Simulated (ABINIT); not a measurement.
# AlH3 (Pm-3m): zone-centre phonons, part 2 of 3

Which modes does AlH3 (Pm-3m) have at the zone centre?

ABINIT 10.8.3; DFT LDA, scalar-relativistic, plane waves, HGH norm-conserving pseudopotentials.

So far. Step 5 (Relaxation): The volume changes by +0.1 % in this run and stands -26.5 % from the first cell. Step 6 (Ground state): The cell stands at -0.87 GPa: the relaxation ran with a smoothed and higher cutoff, and the difference is a stress of the finite basis. The relaxed cell has a = 3.387 Å (conventional setting).

The structure was built from a prototype and need not be the compound's stable phase.

### Step 7. Zone-centre response

At q = 0 one unit cell holds all displacements. The response is solved for single atoms along the cell's directions, and symmetry skips those that follow from others. The crystal is treated as a metal, which screens a static field, so no field response is asked.

Contents of dfpt_gamma.abi:

```

# common to the responses
getwfk_filepath "gso_WFK"
kptopt 2
nqpt 1
qpt 0.0 0.0 0.0
asr 0
chneut 0

# displacements
rfphon 1
rfatpol 1 4
rfdir 1 1 1
tolvrs 1.0d-10
prtwf 0

# basis, mesh and filling
ecut 35.0
ixc 7
ngkpt 8 8 8
nshiftk 1
shiftk 0.0 0.0 0.0
istwfk *1
occopt 3
tsmear 0.01
nband 8
nstep 100
diemac 1000000.0
prtebands 0
prtgsr 0

# cell and atoms
acell 3*1.0 Angstrom
rprim 
    3.38711212 0.0 0.0
    0.0 3.38711212 0.0
    0.0 0.0 3.38711212
ntypat 2
znucl 13 1
natom 4
typat 1 2 2 2
xred 
    0.0 0.0 0.0
    0.5 0.0 0.0
    0.0 0.5 0.0
    0.0 0.0 0.5
pp_dirpath "./pseudo"
pseudos "Al.hgh, H.hgh"
```

The run is started by

```sh
$ OMP_NUM_THREADS=1 mpirun -n 2 abinit dfpt_gamma.abi > dfpt_gamma.log
```

Numbers of over 12 decimals in the logs are rounded to 6 here.

dfpt_gamma.abo, the main output file:

```text
[banners, grids, parts of the stress and lines that vanish by symmetry left out]
- input  file    -> dfpt_gamma.abi
- output file    -> dfpt_gamma.abo
- root for input  files -> dfpt_gammai
- root for output files -> dfpt_gammao

 Symmetries : space group Pm -3 m (#221); Bravais cP (primitive cubic)
================================================================================
 Values of the parameters that define the memory need of the present run (RF).
     intxc =       0      iscf =       7    lmnmax =       3     lnmax =       3
     mgfft =      36  mpssoang =       2    mqgrid =    3001     natom =       4
  nloc_mem =       1    nspden =       1   nspinor =       1    nsppol =       1
      nsym =      48    n1xccc =       0    ntypat =       2    occopt =       3
   xclevel =       1
-    mband =           8        mffmem =           1         mkmem =         130
-   mkqmem =         130        mk1mem =         130           mpw =        2624
      nfft =       46656          nkpt =         260
- my_mband =           8
================================================================================
================================================================================

--------------------------------------------------------------------------------
------------- Echo of variables that govern the present computation ------------
--------------------------------------------------------------------------------
-
- outvars: echo of selected default values
-   iomode0 =  0 , fftalg0 =312 , wfoptalg0 =  0
-
- outvars: echo of global parameters not present in the input file
-  max_nthreads =    1
-
 -outvars: echo values of preprocessed input variables
 [... echo left out ...]
================================================================================

 chkinp: Checking input parameters for consistency.

[...]
== DATASET  1 ==================================================================
-   mpi_nproc: 2, omp_nthreads: 1 (-1 if OMP is not activated)

--- !DatasetInfo
iteration_state: {dtset: 1, }
dimensions: {natom: 4, nkpt: 260, mband: 8, nsppol: 1, nspinor: 1, nspden: 1, mpw: 2624, }
cutoff_energies: {ecut:  35.0, pawecutdg:  -1.0, }
electrons: {nelect:   6.00000000E+00, charge:   0.00000000E+00, occopt:   3.00000000E+00, tsmear:   1.00000000E-02, }
meta: {optdriver: 1, rfphon: 1, }
...

 mkfilename: getwfk from: gso_WFK

 Exchange-correlation functional for the present dataset will be:
  LDA: Perdew-Wang 92 LSD fit to Ceperley-Alder data - ixc=7
 Citation for XC functional:
  J.P.Perdew and Y.Wang, PRB 45, 13244 (1992)

 Real(R)+Recip(G) space primitive vectors, cartesian coordinates (Bohr,Bohr^-1):
 R(1)=  6.4007143  0.0000000  0.0000000  G(1)=  0.1562326  0.0000000  0.0000000
 R(2)=  0.0000000  6.4007143  0.0000000  G(2)=  0.0000000  0.1562326  0.0000000
 R(3)=  0.0000000  0.0000000  6.4007143  G(3)=  0.0000000  0.0000000  0.1562326
 Unit cell volume ucvol=  2.6223178E+02 bohr^3
 Angles (23,13,12)=  9.00000000E+01  9.00000000E+01  9.00000000E+01 degrees
 setup1 : take into account q-point for computing boxcut.

 getcut: wavevector=  0.0000  0.0000  0.0000  ngfft=  36  36  36
         ecut(hartree)=     35.000   => boxcut(ratio)=   2.11191

--- Pseudopotential description ------------------------------------------------
- pspini: atom type   1  psp file is ./pseudo/Al.hgh

- pspini: atom type   2  psp file is ./pseudo/H.hgh

  -5.02410169E+01                                ecore*ucvol(ha*bohr**3)
--------------------------------------------------------------------------------

 ==>  initialize data related to q vector <==

 The list of irreducible perturbations for this q vector is:
    1)    idir= 1    ipert=   1
    2)    idir= 1    ipert=   2
    3)    idir= 2    ipert=   2

[...]
The perturbation idir=   2  ipert=   1 is
 symmetric of a previously calculated perturbation.
 So, its SCF calculation is not needed.

 The perturbation idir=   3  ipert=   1 is
 symmetric of a previously calculated perturbation.
 So, its SCF calculation is not needed.

 The perturbation idir=   3  ipert=   2 is
 symmetric of a previously calculated perturbation.
 So, its SCF calculation is not needed.

 The perturbation idir=   1  ipert=   3 is
 symmetric of a previously calculated perturbation.
 So, its SCF calculation is not needed.

[...]
The perturbation idir=   2  ipert=   4 is
 symmetric of a previously calculated perturbation.
 So, its SCF calculation is not needed.

 The perturbation idir=   3  ipert=   4 is
 symmetric of a previously calculated perturbation.
 So, its SCF calculation is not needed.

--------------------------------------------------------------------------------
 Perturbation wavevector (in red.coord.)   0.000000  0.000000  0.000000
 Perturbation : displacement of atom   1   along direction   1
 Found     8 symmetries that leave the perturbation invariant.

[...]
dfpt_looppert : total number of electrons, from k and k+q
  fully or partially occupied states are    6.000000E+00 and    6.000000E+00.
 Initialisation of the first-order wave-functions :
  ireadwf=   0

--- !BeginCycle
iteration_state: {dtset: 1, }
solver: {iscf: 7, nstep: 100, nline: 4, wfoptalg: 0, }
tolerances: {tolvrs: 1.00E-10, }
...

     iter   2DEtotal(Ha)        deltaE(Ha) residm    vres2
-ETOT  1   6.182224     -1.932E+01 2.472E-01 8.727E+03
 ETOT  2   3.667166     -2.515E+00 4.554E-03 1.109E+02
 ETOT  3   3.650949     -1.622E-02 7.977E-05 7.434E+00
 ETOT  4   3.649995     -9.538E-04 1.359E-05 1.391E-01
 ETOT  5   3.649985     -1.044E-05 3.762E-07 3.270E-04
[...]
At SCF step    9       vres2   =  5.79E-13 < tolvrs=  1.00E-10 =>converged.
[...]
Mean square residual over all n,k,spin=   66.797E-18; max=  48.765E-17

 Thirteen components of 2nd-order total energy (hartree) are
 1,2,3: 0th-order hamiltonian combined with 1st-order wavefunctions
     kin0=   2.61834951E+01 eigvalue=   9.01634559E-01  local=  -2.38728449E+01
 4,5,6: 1st-order hamiltonian combined with 1st and 0th-order wfs
 loc psp =   1.10355213E+01  Hartree=   4.05441935E+00     xc=  -2.08063198E+00
 note that "loc psp" includes a xc core correction that could be resolved
 7,8,9: eventually, occupation + non-local contributions
    edocc=   1.60796435E+00     enl0=   1.50627933E+01   enl1=  -5.47491808E+01
 1-9 gives the relaxation energy (to be shifted if some occ is /=2.0)
   erelax=  -2.18568297E+01
 10,11,12 Non-relaxation  contributions : frozen-wavefunctions and Ewald
 fr.local=  -2.26076484E+01 fr.nonlo=   4.22246341E+01  Ewald=   5.88982890E+00
 13,14 Frozen wf xc core corrections (1) and (2)
 frxc 1  =   0.00000000E+00  frxc 2 =   0.00000000E+00
 Resulting in :
 2DEtotal=    0.3649984929E+01 Ha. Also 2DEtotal=    0.993211496900E+02 eV
    (2DErelax=   -2.1856829729E+01 Ha. 2DEnonrelax=    2.5506814657E+01 Ha)
    (  non-var. 2DEtotal :    3.6499849091E+00 Ha)

[...]
Perturbation wavevector (in red.coord.)   0.000000  0.000000  0.000000
 Perturbation : displacement of atom   2   along direction   1
 Found     8 symmetries that leave the perturbation invariant.

[...]
dfpt_looppert : total number of electrons, from k and k+q
  fully or partially occupied states are    6.000000E+00 and    6.000000E+00.
 Initialisation of the first-order wave-functions :
  ireadwf=   0

--- !BeginCycle
iteration_state: {dtset: 1, }
solver: {iscf: 7, nstep: 100, nline: 4, wfoptalg: 0, }
tolerances: {tolvrs: 1.00E-10, }
...

     iter   2DEtotal(Ha)        deltaE(Ha) residm    vres2
-ETOT  1   11.609553686812     -4.856E+01 2.398E-01 1.868E+04
[...]
At SCF step    9       vres2   =  8.52E-13 < tolvrs=  1.00E-10 =>converged.
[...]
Mean square residual over all n,k,spin=   35.657E-18; max=  23.768E-17

 Thirteen components of 2nd-order total energy (hartree) are
 1,2,3: 0th-order hamiltonian combined with 1st-order wavefunctions
     kin0=   5.10468653E+01 eigvalue=   8.89319659E-01  local=  -1.24846435E+01
 4,5,6: 1st-order hamiltonian combined with 1st and 0th-order wfs
 loc psp =  -1.09861016E+02  Hartree=   1.52756154E+01     xc=  -7.91771893E+00
 note that "loc psp" includes a xc core correction that could be resolved
 7,8,9: eventually, occupation + non-local contributions
    edocc=   7.65047720E+00     enl0=   4.70593084E-01   enl1=   0.00000000E+00
 1-9 gives the relaxation energy (to be shifted if some occ is /=2.0)
   erelax=  -5.49305082E+01
 10,11,12 Non-relaxation  contributions : frozen-wavefunctions and Ewald
 fr.local=   4.14420248E+01 fr.nonlo=   0.00000000E+00  Ewald=   1.87256921E+01
 13,14 Frozen wf xc core corrections (1) and (2)
 frxc 1  =   0.00000000E+00  frxc 2 =   0.00000000E+00
 Resulting in :
 2DEtotal=    0.5237208791E+01 Ha. Also 2DEtotal=    0.142511711254E+03 eV
    (2DErelax=   -5.4930508202E+01 Ha. 2DEnonrelax=    6.0167716992E+01 Ha)
    (  non-var. 2DEtotal :    5.2372088191E+00 Ha)

[...]
Perturbation wavevector (in red.coord.)   0.000000  0.000000  0.000000
 Perturbation : displacement of atom   2   along direction   2
 Found     4 symmetries that leave the perturbation invariant.

--------------------------------------------------------------------------------

--------------------------------------------------------------------------------

 dfpt_looppert : total number of electrons, from k and k+q
  fully or partially occupied states are    6.000000E+00 and    6.000000E+00.
 Initialisation of the first-order wave-functions :
  ireadwf=   0

--- !BeginCycle
iteration_state: {dtset: 1, }
solver: {iscf: 7, nstep: 100, nline: 4, wfoptalg: 0, }
tolerances: {tolvrs: 1.00E-10, }
...

     iter   2DEtotal(Ha)        deltaE(Ha) residm    vres2
-ETOT  1   2.487955     -4.770E+01 2.311E-01 7.421E+03
[...]
ETOT  8  0.484243     -9.720E-12 5.387E-14 2.312E-10
 ETOT  9  0.484243      4.121E-13 2.451E-16 3.745E-12

 At SCF step    9       vres2   =  3.74E-12 < tolvrs=  1.00E-10 =>converged.
[...]
Mean square residual over all n,k,spin=   39.121E-18; max=  24.508E-17

 Thirteen components of 2nd-order total energy (hartree) are
 1,2,3: 0th-order hamiltonian combined with 1st-order wavefunctions
     kin0=   5.16493500E+01 eigvalue=   9.09929899E-01  local=  -1.12920567E+01
 4,5,6: 1st-order hamiltonian combined with 1st and 0th-order wfs
 loc psp =  -9.94004306E+01  Hartree=   1.01135026E+01     xc=  -6.07539337E+00
 note that "loc psp" includes a xc core correction that could be resolved
 7,8,9: eventually, occupation + non-local contributions
    edocc=   4.24245682E+00     enl0=   1.52426057E-01   enl1=   0.00000000E+00
 1-9 gives the relaxation energy (to be shifted if some occ is /=2.0)
   erelax=  -4.97002153E+01
 10,11,12 Non-relaxation  contributions : frozen-wavefunctions and Ewald
 fr.local=   5.46391140E+01 fr.nonlo=   0.00000000E+00  Ewald=  -4.45465532E+00
 13,14 Frozen wf xc core corrections (1) and (2)
 frxc 1  =   0.00000000E+00  frxc 2 =   0.00000000E+00
 Resulting in :
 2DEtotal=    0.4842434057E+00 Ha. Also 2DEtotal=    0.131769343484E+02 eV
    (2DErelax=   -4.9700215294E+01 Ha. 2DEnonrelax=    5.0184458699E+01 Ha)
    (  non-var. 2DEtotal :    4.8424337983E-01 Ha)

[...]
---- first-order wavefunction calculations are completed ----

 ==> Compute Derivative Database <==

 [... matrices left out ...]
  Phonon wavevector (reduced coordinates) :  0.00000  0.00000  0.00000
 Phonon energies in Hartree :
   7.281697E-06  7.281698E-06  7.281698E-06  2.143681E-03  2.143681E-03
   2.143681E-03  2.539993E-03  2.539993E-03  2.539993E-03  8.555965E-03
   8.555965E-03  8.555965E-03
 Phonon frequencies in cm-1    :
-  1.598148E+00  1.598148E+00  1.598148E+00  4.704836E+02  4.704836E+02
-  4.704836E+02  5.574639E+02  5.574639E+02  5.574639E+02  1.877817E+03
-  1.877817E+03  1.877817E+03

== END DATASET(S) ==============================================================
================================================================================

 -outvars: echo values of variables after computation
            acell      1.8897261259E+00  1.8897261259E+00  1.8897261259E+00 Bohr
           etotal      4.8424340566E-01
            fcart      0.0000000000E+00  0.0000000000E+00  0.0000000000E+00
           strten      0.0000000000E+00  0.0000000000E+00  0.0000000000E+00
================================================================================
```

It took 73 s on 2 MPI ranks of Intel Xeon at 2.70GHz, shared host; 2.4 min of CPU time.

This step gave:

| Item | Value |
| --- | --- |
| largest acoustic frequency at the zone centre before the sum rule | 1.6 cm⁻¹ |
| highest optical zone-centre mode (no LO-TO term) | 1878 cm⁻¹ |
| lowest optical zone-centre mode | 470.5 cm⁻¹ |

The acoustic modes at Γ come out as far as 1.6 cm⁻¹ from zero, where they should vanish, a small numerical error.

(Continued in part 3 of 3.)

[Host names and launcher messages were left out of these logs when they were recorded.]

[Logs are printed without paths, hosts, clocks, repeated set-up lines and the standing remarks that a program may print on its own settings, such as how far it seeks lower states.]

[Hosts, paths, dates, database ids (printed as entryN), source tags and the programs' standing remarks are cut or masked in the printed files.]
